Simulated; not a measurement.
# NbTe2 monolayer (1T): phonon inputs changed

Aim: a phonon run on NbTe2 monolayer (1T) at the usual settings, then tests of other inputs against it.

Method: DFT PBEsol, scalar-relativistic, plane waves, PAW.

### 1. The starting structure

The cell holds 3 atoms: 1 Nb and 2 Te. Cell: a = 3.582 Å, b = 3.582 Å, c = 30.424 Å, α = 90.0°, β = 90.0°, γ = 120.0°. Vacuum lies along c.

Coordinates:

```cif
data_structure
_symmetry_space_group_name_H-M 'P 1'
_symmetry_Int_Tables_number 1
_cell_length_a 3.5815
_cell_length_b 3.5815
_cell_length_c 30.4240
_cell_angle_alpha 90.000
_cell_angle_beta 90.000
_cell_angle_gamma 120.000
_cell_volume 337.97
loop_
_atom_site_label
_atom_site_type_symbol
_atom_site_fract_x
_atom_site_fract_y
_atom_site_fract_z
_atom_site_occupancy
Nb1 Nb 0.00000 0.00000 0.32869 1
Te2 Te 0.33333 0.66667 0.38990 1
Te3 Te 0.66667 0.33333 0.26747 1
```

### 2. Zone-centre response

The cell comes from relaxations at this level that are not shown. The zone centre comes first: it holds the modes that light can see, as far as symmetry allows. No field response is asked, since the mesh shows no gap.

The input, input.yaml:

```yaml
crystal:
  lattice:
    - [3.5815075528, 0.0, 0.0]
    - [-1.7907537764, 3.1016765246, 0.0]
    - [0.0, 0.0, 30.424]
  atoms:
    - { symbol: Nb, position: [0.0, 0.0, 0.328687878] }
    - { symbol: Te, position: [0.3333333333, 0.6666666667, 0.3899027598] }
    - { symbol: Te, position: [0.6666666667, 0.3333333333, 0.2674729962] }
  periodic: [true, true, false]
kpoints:
  mp_grid: { grid: [18, 18, 1] }
hamiltonian:
  xc: pbesol
scf:
  occupations: { method: methfessel_paxton, width: 0.15 }
output:
  eigenvalues: true
phonons:
  method: dfpt
```

Command:

```
dft run input.yaml --threads 8 --pin off --max-ram 14336MiB --backend cpu --events-out ev --progress --plain --runs-dir out
```

Numbers of over 12 decimals in the logs are rounded to 6 here.

The program printed:

```text
Warning: crystal.symmetry: narrowed to the stabiliser of the run's FFT grids — unitary ops 12 → 6. A phonons.method: dfpt run fills in the rows of the dynamical matrix that it does not solve by its symmetry operations, which is exact only for operations that map its FFT grids onto themselves: filled in by any other, the frequencies could depend on the order in which like atoms are typed, or, by more than the grids' own error, on where the crystal sits among the grids' points. Excluded: 6 operations. The run can therefore solve more perturbations, solve them on more k-points, or both, and cost more. [rest of the remark cut]
Engine: dft, aarch64-unknown-linux-gnu
Pseudopotentials: kind: paw
Pseudopotential: Nb, paw, valence charge 13, recommended cutoff 420 eV (normal), Nb.paw
Pseudopotential: Te, paw, valence charge 16, recommended cutoff 420 eV (normal), Te.paw
Functional definition: PBEsol
  exchange = pbesol_x
  correlation = pbesol_c
Crystal: 3 atoms, lattice volume = 337.970 Å³
Basis set: ecut = 420 eV, 6467 PW (Γ), exchange–correlation on 48×48×432 points (8 copies of the dense FFT grid, shifted against one another)
Bands: 27, of which v1, the nominal top of the filled ones, is band 23 counted from 1 (22 counted from 0)
Symmetry: 12 space group operations
k-points: 91 of 324 (irreducible under 2 space group operations, time reversal used)
Non-local potential: Nb, projectors of the file, l = 0: 3, l = 1: 2, l = 2: 2, l = 3: 1
Non-local potential: Te, projectors of the file, l = 0: 2, l = 1: 2, l = 2: 2, l = 3: 2
PAW form: soft (Blöchl's): semilocal exchange-correlation on the pseudo side does not see the compensation charge
PAW frozen core: Nb, regenerated for the run's functional, and the local potential with it (the file was generated under x = pbe(κ = 0.804, μ = 0.219515), c = pbe(β = 0.066725))
PAW frozen core: Te, regenerated for the run's functional, and the local potential with it (the file was generated under x = pbe(κ = 0.804, μ = 0.219515), c = pbe(β = 0.066725))
PAW one-centre angular grid: Nb, 590 points (default); XC on 64 Gauss nodes
PAW one-centre angular grid: Te, 590 points (default); XC on 64 Gauss nodes
Initial density: superposition of atomic densities (neutral atoms: chi_scale 0, normalization atom), corrected by the library's trained network
Initial wavefunctions: pseudopotential atomic-orbital guess
Functional: x = pbesol(κ = 0.804, μ = 0.123457), c = pbesol(β = 0.046)
SCF iter   1: F=—  HF=-18299.680140 eV  |F-HF|=—  |Δ(HF+E_count)|=         —  Δρ=1.92e-3  dr2=1.43e-2  ethr=1.77e-3  ⟨swp⟩=12.6  Hψ=17040  notcnv=0
preconditioner: auto → LDOS  [metal: Δε(μ)=0.061 eV  Ē_g=6.876 eV  σ=0.150 eV  W_gap=0.33  n_scr=18 (ndim 8)  ℏωp=8.3 eV  f_vac=0.742  D(μ)=2.37/eV (n_scr^D=10)  β→1.0]
SCF iter   2: F=—  HF=-18299.679622 eV  |F-HF|=—  |Δ(HF+E_count)|=   5.19e-4  S|Δr|=    0.00e0  Δρ=8.24e-4  dr2=3.44e-3  ethr=3.17e-5  ⟨swp⟩=3.0  Hψ=5941  notcnv=0
SCF iter   3: F=—  HF=-18299.679183 eV  |F-HF|=—  |Δ(HF+E_count)|=   4.38e-4  S|Δr|=    0.00e0  Δρ=2.07e-4  dr2=1.90e-4  ethr=7.65e-6  ⟨swp⟩=3.0  Hψ=5411  notcnv=0  defer=1
SCF iter   4: F=—  HF=-18299.679184 eV  |F-HF|=—  |Δ(HF+E_count)|=   8.38e-7  S|Δr|=    0.00e0  Δρ=8.84e-5  dr2=3.96e-5  ethr=4.23e-7  ⟨swp⟩=4.0  Hψ=5794  notcnv=0  defer=1
SCF iter   5: F=—  HF=-18299.679176 eV  |F-HF|=—  |Δ(HF+E_count)|=   7.81e-6  S|Δr|=    0.00e0  Δρ=1.92e-5  dr2=1.79e-6  ethr=8.80e-8  ⟨swp⟩=3.2  Hψ=5569  notcnv=0  defer=1
SCF iter   6: F=—  HF=-18299.679262 eV  |F-HF|=—  |Δ(HF+E_count)|=   8.53e-5  S|Δr|=    0.00e0  Δρ=5.50e-6  dr2=3.07e-7  ethr=3.98e-9  ⟨swp⟩=3.2  Hψ=5383  notcnv=0
SCF iter   7: F=—  HF=-18299.679262 eV  |F-HF|=—  |Δ(HF+E_count)|=   6.38e-9  S|Δr|=    0.00e0  Δρ=1.28e-6  dr2=6.85e-9  ethr=6.82e-10  ⟨swp⟩=3.2  Hψ=4723  notcnv=0
SCF iter   8: F=—  HF=-18299.679262 eV  |F-HF|=—  |Δ(HF+E_count)|=   4.99e-8  S|Δr|=    0.00e0  Δρ=2.28e-7  dr2=2.73e-10  ethr=1.52e-11  ⟨swp⟩=3.3  Hψ=5492  notcnv=0
SCF iter   9: F=—  HF=-18299.679262 eV  |F-HF|=—  |Δ(HF+E_count)|=   3.28e-9  S|Δr|=    0.00e0  Δρ=3.92e-8  dr2=1.04e-11  ethr=1.00e-12  ⟨swp⟩=3.2  Hψ=4922  notcnv=0
SCF iter  10: F=-18299.679262 eV  HF=-18299.679262 eV  |F-HF|=7.64e-11  |Δ(HF+E_count)|=  4.69e-10  S|Δr|=    0.00e0  Δρ=6.42e-9  dr2=7.12e-14  ethr=1.00e-12  ⟨swp⟩=14.5  Hψ=17922  notcnv=0
SCF 1 converged in 10 iterations: F = -18299.679262 eV  dr2 = 7.12e-14
  greatest PAW one-centre occupation: 0.998 electrons in one spin orbital (limit 2), on the Te atom at site 2 (counted from 0), in its partial waves of l = 2
DFPT response loops at Γ: preconditioner auto → none (partly filled bands, converged f_vac=0.741); β = 0.50; Broyden in place of MSR1
SCF converged after 10 iterations
Stability not checked: this state was not tested for a lower state beside it, because cold or Methfessel-Paxton smearing, or corrected tetrahedra, fill the levels in a way that the test cannot read (fill_not_monotonic; see scf.lower_state_search)
Free energy (F): -18299.679262 eV
Harris-Foulkes:  -18299.679262 eV  (|F-HF|=7.64e-11)
Internal energy: -18299.678552 eV  (E = F + TS)
E sigma→0 (E₀):  -18299.679084 eV
Entropy (-TS):   -0.000710 eV (-0.237 meV/atom)
Fermi energy:    -4.655978 eV
--- Per-component energies (eV) ---
  E_band       = -1317.341262
  E_kinetic    = 756.874034
  E_local      = -97154.922133  (includes V_loc(G=0)·N_el)
  E_nonlocal   = -493.506556
  E_hartree    = 48432.714683
  E_xc         = -421.471747
  E_vxc        = -421.164658  (∫ρ·V_xc dr)
  E_paw        = -12187.855805  (= ΣΔE_a)
  E_vpaw       = -870.050935  (= ΣTr[D̂ρ^β])
  E_aug_tail   = -0.000387  (compensation charges beyond the density's cutoff)
  E_ewald      = 42767.551019
  E_core_change = 0.938339  (= ΣΔE_core)
  E_smearing   = -0.000710  (= −TS)
  E_closure    = 0.000000  (closes the sum)
  Σ components = -18299.679262   (vs F -18299.679262, Δ=0.00e0)
--- Band table (eV; the first three rows and the last of 91) ---
  k-point 0: bands = [... 19 lower, -6.4842, -4.9745, -4.4221, -4.4221, -3.1941, -3.1941, -0.6120, -0.6120]
  k-point 1: bands = [... 19 lower, -6.3284, -4.9998, -4.5764, -4.5379, -3.2923, -3.1074, -0.9178, -0.6745]
  k-point 2: bands = [... 19 lower, -6.1710, -5.3008, -4.8191, -4.7847, -3.4289, -2.9492, -1.4836, -0.8125]
  k-point 90: bands = [... 19 lower, -7.5474, -7.4704, -6.7562, -4.0316, -3.6400, -2.4759, -2.3137, -0.6501]
--- Phonons (Γ-DFPT): 6 representative perturbations + reference, on 91 of 324 k-points (Σ response iterations 30) ---
  ASR residual: 1.255e-4 → 0.000e0 eV/Å²; symmetrization residual: 6.205e-5 eV/Å²
  The last average, over the group as it would stand without the narrowing to the FFT grids, took up to 1.588e-6 eV/Å² of the zone centre's force constants
  ASR residual per site (eV/Å²): 1.26e-4 5.77e-5 5.45e-5
  Γ frequencies (cm⁻¹): 0.00 0.00 0.00 104.91 104.91 155.47 166.67 166.67 281.43
  non-analytic LO–TO correction: not included (Born effective charges unavailable; polar crystals: no LO–TO splitting at Γ)
```

The job ended after 75 s (8 threads of Arm Neoverse V2, shared host; peak memory 2.9 GiB).

Numbers from this step:

| Property | Result |
| --- | --- |
| gap on the k-mesh | 0 eV |
| sum-rule residual before enforcement | 1.26e-4 eV/Å² |
| point group | -3m |
| area per atom | 3.703 Å² |
| highest optical mode at the zone centre (no LO-TO term) | 281.4 cm⁻¹ |
| lowest optical zone-centre mode | 104.9 cm⁻¹ |

Patterns of degenerate modes are one choice out of their space. The modes at Γ (shares of kinetic energy by element, %):

```
mode  frequency (cm⁻¹)  symmetry  Nb %  Te %
   1               0.0  acoustic    27    73
   2               0.0  acoustic    27    73
   3               0.0  acoustic    27    73
   4             104.9        Eg     0   100
   5             104.9        Eg     0   100
   6             155.5       A1g     0   100
   7             166.7        Eu    73    27
   8             166.7        Eu    73    27
   9             281.4       A2u    73    27
```

Displacements in mode 5 (104.9 cm⁻¹), the largest set to 1:
```
Nb1  0.00  0.00  0.00
Te2 -1.00  0.00  0.00
Te3  1.00  0.00  0.00
```

Displacements in mode 7 (166.7 cm⁻¹), the largest set to 1:
```
Nb1  1.00  0.04  0.00
Te2 -0.36 -0.01  0.00
Te3 -0.36 -0.01  0.00
```

Before it was imposed, the acoustic sum rule was missed by 1.3e-4 eV/Å². Small misses are needed for a sound result but don't prove that mesh and cutoff are converged. The lowest optical mode is real, 105 cm⁻¹.

### 3. Phonons on a q mesh

Stability and thermal properties need the whole zone. Linear response on a 6×6×1 q mesh gives force constants as far as a supercell of that size would.

input.yaml, as its differences from that of step 2:

```diff
@@ -20 +20,10 @@
   method: dfpt
+  qmesh: [6, 6, 1]
+  temperatures: { t_max: 1000, t_step: 50 }
+  qpath:
+    path:
+      - [0.0, 0.0, 0.0]
+      - [0.5, 0.0, 0.0]
+      - [0.33333333, 0.33333333, 0.0]
+      - [0.0, 0.0, 0.0]
+    npoints: 10
```

The program printed:

```text
[...]
Crystal: 3 atoms, lattice volume = 337.970 Å³
Basis set: ecut = 420 eV, 6467 PW (Γ), exchange–correlation on 48×48×432 points (8 copies of the dense FFT grid, shifted against one another)
Bands: 27, of which v1, the nominal top of the filled ones, is band 23 counted from 1 (22 counted from 0)
Symmetry: 12 space group operations
k-points: 37 of 324 (irreducible under 6 space group operations, time reversal used)
[...]
SCF iter   1: F=—  HF=-18299.680261 eV  |F-HF|=—  |Δ(HF+E_count)|=         —  Δρ=1.92e-3  dr2=1.42e-2  ethr=1.77e-3  ⟨swp⟩=12.8  Hψ=6959  notcnv=0
[...]
SCF iter  10: F=-18299.679262 eV  HF=-18299.679262 eV  |F-HF|=8.73e-11  |Δ(HF+E_count)|=  4.66e-10  S|Δr|=    0.00e0  Δρ=8.82e-9  dr2=1.32e-13  ethr=1.00e-12  ⟨swp⟩=14.3  Hψ=7131  notcnv=0
SCF 1 converged in 10 iterations: F = -18299.679262 eV  dr2 = 1.32e-13
[...]
phonons: the bands overlap, so this run is a metal and interpolates without the dipole-dipole term. If the crystal is really an insulator or semiconductor, its LO-TO splitting is missing
NSCF: frozen V_eff on 37 k-points
[...]
DFPT response loops at q = (0, 0, 0) (fractional): preconditioner auto → none (partly filled bands, converged f_vac=0.741); β = 0.50; Broyden in place of MSR1
[...]
SCF converged after 10 iterations
[...]
Free energy (F): -18299.679262 eV
[...]
Internal energy: -18299.678552 eV  (E = F + TS)
E sigma→0 (E₀):  -18299.679084 eV
Entropy (-TS):   -0.000710 eV (-0.237 meV/atom)
Fermi energy:    -4.655978 eV
[...]
--- Band table (eV; the first three rows and the last of 37) ---
  k-point 0: bands = [... 19 lower, -6.4842, -4.9745, -4.4221, -4.4221, -3.1941, -3.1941, -0.6120, -0.6120]
  k-point 1: bands = [... 19 lower, -6.3284, -4.9998, -4.5764, -4.5379, -3.2923, -3.1074, -0.9178, -0.6745]
  k-point 2: bands = [... 19 lower, -6.1710, -5.3008, -4.8191, -4.7847, -3.4289, -2.9492, -1.4836, -0.8125]
  k-point 36: bands = [... 19 lower, -7.7377, -7.2128, -7.2128, -3.5709, -3.5709, -3.0737, -1.3345, -1.3345]
--- Phonons (Γ-DFPT): 6 representative perturbations + reference (Σ response iterations 27) ---
  ASR residual: 8.638e-5 → 0.000e0 eV/Å²; symmetrization residual: 5.814e-5 eV/Å²
[...]
ASR residual per site (eV/Å²): 8.64e-5 4.68e-5 5.80e-5
  Γ frequencies (cm⁻¹): 0.00 0.00 0.00 104.91 104.91 155.47 166.67 166.67 281.43
--- Phonons (arbitrary-q DFPT): 7 irreducible q on the 6×6×1 mesh ---
  q = [0.0000, 0.0000, 0.0000] (star 1, of the zone-centre solve; hermiticity 5.86e-6, symmetrization 3.62e-12, taken by the last average 2.83e-7): -0.00 0.00 0.00 104.91 104.91 155.47 166.67 166.67 281.43
  q = [0.0000, 0.1667, 0.0000] (star 6, 9 solved perturbations on 171 of 324 k-point pairs; hermiticity 6.47e-6, symmetrization 2.13e-7, taken by the last average 6.78e-7): -89.90 -17.12 23.43 100.36 107.03 120.04 133.62 169.58 263.28
[...]
q = [0.1667, 0.1667, 0.0000] (star 6, 6 solved perturbations in 1485 linear systems a pass and spin channel, the states on 324 of 324 k-point pairs; hermiticity 6.43e-6, symmetrization 2.48e-10, taken by the last average 5.74e-7): -62.97 11.64 53.30 118.75 120.37 131.55 134.04 186.63 241.41
[...]
sum rule: each row above includes the acoustic sum rule's correction from the zone centre's row sums; it moved no ω² by more than (0.50 cm⁻¹)²
  mesh force constants: q→R imaginary residual 1.77e-18; ASR residual 8.638e-5 → 0.000e0 eV/Å²; symmetrization residual 1.066e-14 eV/Å²
  interpolated dispersion: 31 rows × 9 modes
  density of states and harmonic sums: on the 24×24×1 q-mesh, interpolated from the force constants of a 6×6×1 supercell (no non-analytic term)
  largest difference from the sums on the solved wave vectors: F 4.76e-2 eV, S 5.97e-5 and C_V 1.30e-5 eV/K
  zero-point energy: 0.067317 eV/cell   skipped modes (ω ≤ 0): 48, of them read as no rigid motion or as one in doubt: 45 (7.188e-1 modes/cell left out, lowest -95.92 cm⁻¹)   left out of the sums: 8.04e-2 of the cell's modes: C_V's classical limit lies that fraction below 3 k_B per atom; for a crystal, a wire or a layer, F and S can be off by more, and a phonons.interpolated_qmesh denser along its periods is the remedy for the sampling
```

Elapsed: 17 min, on 8 threads; peak memory 6 GiB; 2.2 h of CPU time.

This step gave:

| Quantity | Value |
| --- | --- |
| sum-rule residual before enforcement | 8.64e-5 eV/Å² |
| lowest frequency on the path | -96.36 cm⁻¹ |
| highest frequency on the path or at a solved wavevector | 281.4 cm⁻¹ |
| lowest mode on the q mesh (acoustic modes at Γ apart) | -89.9 cm⁻¹ |

Frequencies (cm⁻¹) solved at each irreducible wavevector; negative means imaginary. Frequencies by wavevector, by row:

```
q in reciprocal lattice units  star  mode 1  mode 2  mode 3  mode 4  mode 5  mode 6  mode 7  mode 8  mode 9
                        0 0 0     1       0       0       0   104.9   104.9   155.5   166.7   166.7   281.4
                   0 0.1667 0     6   -89.9   -17.1    23.4   100.4     107     120   133.6   169.6   263.3
                   0 0.3333 0     6      25    63.5    64.9   109.7   132.3   134.6   142.4   185.1   236.8
                     0 -0.5 0     3      83    86.6    88.7   117.9   130.9   142.5   148.3   187.2   221.8
              0.1667 0.1667 0     6     -63    11.6    53.3   118.8   120.4   131.6     134   186.6   241.4
              0.1667 0.3333 0    12    45.8    77.4      81   126.2   127.1   144.4   158.5   191.7   216.7
              0.3333 0.3333 0     2    70.8    70.8    82.4   133.5   133.5   143.3     183     183   204.9
```

Symmetry leaves 7 wavevectors to solve. The lowest mode among them, the acoustic zeros apart, lies at q = (0, 0.167, 0) and is imaginary, 89.9i cm⁻¹, so the energy falls along it. Between them the interpolated path dips to 96i cm⁻¹.

### 4. Test: a smaller cell

The change under test: a smaller cell. A smaller cell should stiffen most modes. Against the base run the input also has a 2×2×1 q mesh and a cap on SCF iterations.

The program solves this slab on a cell height of its own, 30.9 Å, in place of the one typed.

input.yaml, as its differences from that of step 3:

```diff
@@ -2,5 +2,5 @@
   lattice:
-    - [3.5815075528, 0.0, 0.0]
-    - [-1.7907537764, 3.1016765246, 0.0]
-    - [0.0, 0.0, 30.424]
+    - [3.4024321752, 0.0, 0.0]
+    - [-1.7012160876, 2.9465926983, 0.0]
+    - [0.0, 0.0, 28.9028]
   atoms:
@@ -16,2 +16,3 @@
   occupations: { method: methfessel_paxton, width: 0.15 }
+  max_iter: 100
 output:
@@ -20,3 +21,3 @@
   method: dfpt
-  qmesh: [6, 6, 1]
+  qmesh: [2, 2, 1]
   temperatures: { t_max: 1000, t_step: 50 }
```

The program printed:

```text
Warning: crystal.periodic: the lattice vector that does not repeat stood 0.000° off the slab's normal, 28.903 Å along it as the deck builds it. The run solves the slab on a vector along the normal, 30.877 Å long, with every atom where it was (on the deck's vector they left 25.36 Å outside them, and the widest stretch free of ions among them is 1.77 Å). A fractional position that the run reports is one of the run's ce [...]
[...]
crystal.periodic: the lattice vector that does not repeat stood 0.000° off the slab's normal, 28.903 Å along it as the deck builds it. The run solves the slab on a vector along the normal, 30.877 Å long, with every atom where it was (on the deck's vector they left 25.36 Å outside them, and the widest stretch free of ions among them is 1.77 Å). A fractional position that the run reports is one of the run's cell, which [...]
[...]
Crystal: 3 atoms, lattice volume = 309.561 Å³
Basis set: ecut = 420 eV, 6055 PW (Γ), exchange–correlation on 48×48×432 points (8 copies of the dense FFT grid, shifted against one another)
Bands: 27, of which v1, the nominal top of the filled ones, is band 23 counted from 1 (22 counted from 0)
Symmetry: 12 space group operations
k-points: 37 of 324 (irreducible under 6 space group operations, time reversal used)
[...]
SCF iter   1: F=—  HF=-18299.107925 eV  |F-HF|=—  |Δ(HF+E_count)|=         —  Δρ=2.11e-3  dr2=2.03e-2  ethr=1.77e-3  ⟨swp⟩=13.9  Hψ=7180  notcnv=0
[...]
SCF iter   9: F=-18299.106895 eV  HF=-18299.106895 eV  |F-HF|=3.71e-10  |Δ(HF+E_count)|=   2.26e-9  S|Δr|=    0.00e0  Δρ=3.51e-8  dr2=1.96e-12  ethr=1.00e-12  ⟨swp⟩=16.8  Hψ=8315  notcnv=0
SCF 1 converged in 9 iterations: F = -18299.106895 eV  dr2 = 1.96e-12
[...]
SCF converged after 9 iterations
[...]
Free energy (F): -18299.106895 eV
[...]
Internal energy: -18299.109697 eV  (E = F + TS)
E sigma→0 (E₀):  -18299.107596 eV
Entropy (-TS):   0.002802 eV (0.934 meV/atom)
Fermi energy:    -4.655900 eV
[...]
--- Band table (eV; the first three rows and the last of 37) ---
  k-point 0: bands = [... 19 lower, -6.7257, -5.1723, -4.4223, -4.4223, -2.5781, -2.5781, -0.5174, -0.4681]
  k-point 1: bands = [... 19 lower, -6.5101, -5.1777, -4.5798, -4.5404, -2.7229, -2.4931, -0.4540, -0.4171]
  k-point 2: bands = [... 19 lower, -6.3222, -5.3350, -4.9204, -4.8031, -2.9707, -2.3349, -0.7481, -0.2877]
  k-point 36: bands = [... 19 lower, -8.0733, -7.3482, -7.3482, -3.4543, -3.4543, -2.7470, -0.6443, -0.6443]
[...]
ASR residual: 8.851e-5 → 0.000e0 eV/Å²; symmetrization residual: 1.117e-5 eV/Å²
[...]
ASR residual per site (eV/Å²): 8.85e-5 6.98e-6 1.17e-5
  Γ frequencies (cm⁻¹): 0.00 0.00 0.00 132.03 132.03 190.64 226.09 226.09 356.09
--- Phonons (arbitrary-q DFPT): 2 irreducible q on the 2×2×1 mesh ---
[...]
interpolated dispersion: 31 rows × 9 modes
[...]
zero-point energy: 0.091435 eV/cell   skipped modes (ω ≤ 0): 3   left out of the sums: 6.89e-4 of the cell's modes: C_V's classical limit lies that fraction below 3 k_B per atom; for a crystal, a wire or a layer, F and S can be off by more, and a phonons.interpolated_qmesh denser along its periods is the remedy for the sampling
```

It took 2.3 min on 8 threads; peak memory 2.4 GiB; 18 min of CPU time.

The run finished. A setting was moved off its sound value on purpose, so it serves as a test and not as the result.

The fault put into the input: a cell 5 % too short on each side.

(Part 1 of 2 ends here.)

[Logs are printed without paths, hosts, clocks, repeated set-up lines and the standing remarks that a program may print on its own settings, such as how far it seeks lower states.]

[Hosts, paths, dates, database ids (printed as entryN), source tags and the programs' standing remarks are cut or masked in the printed files.]
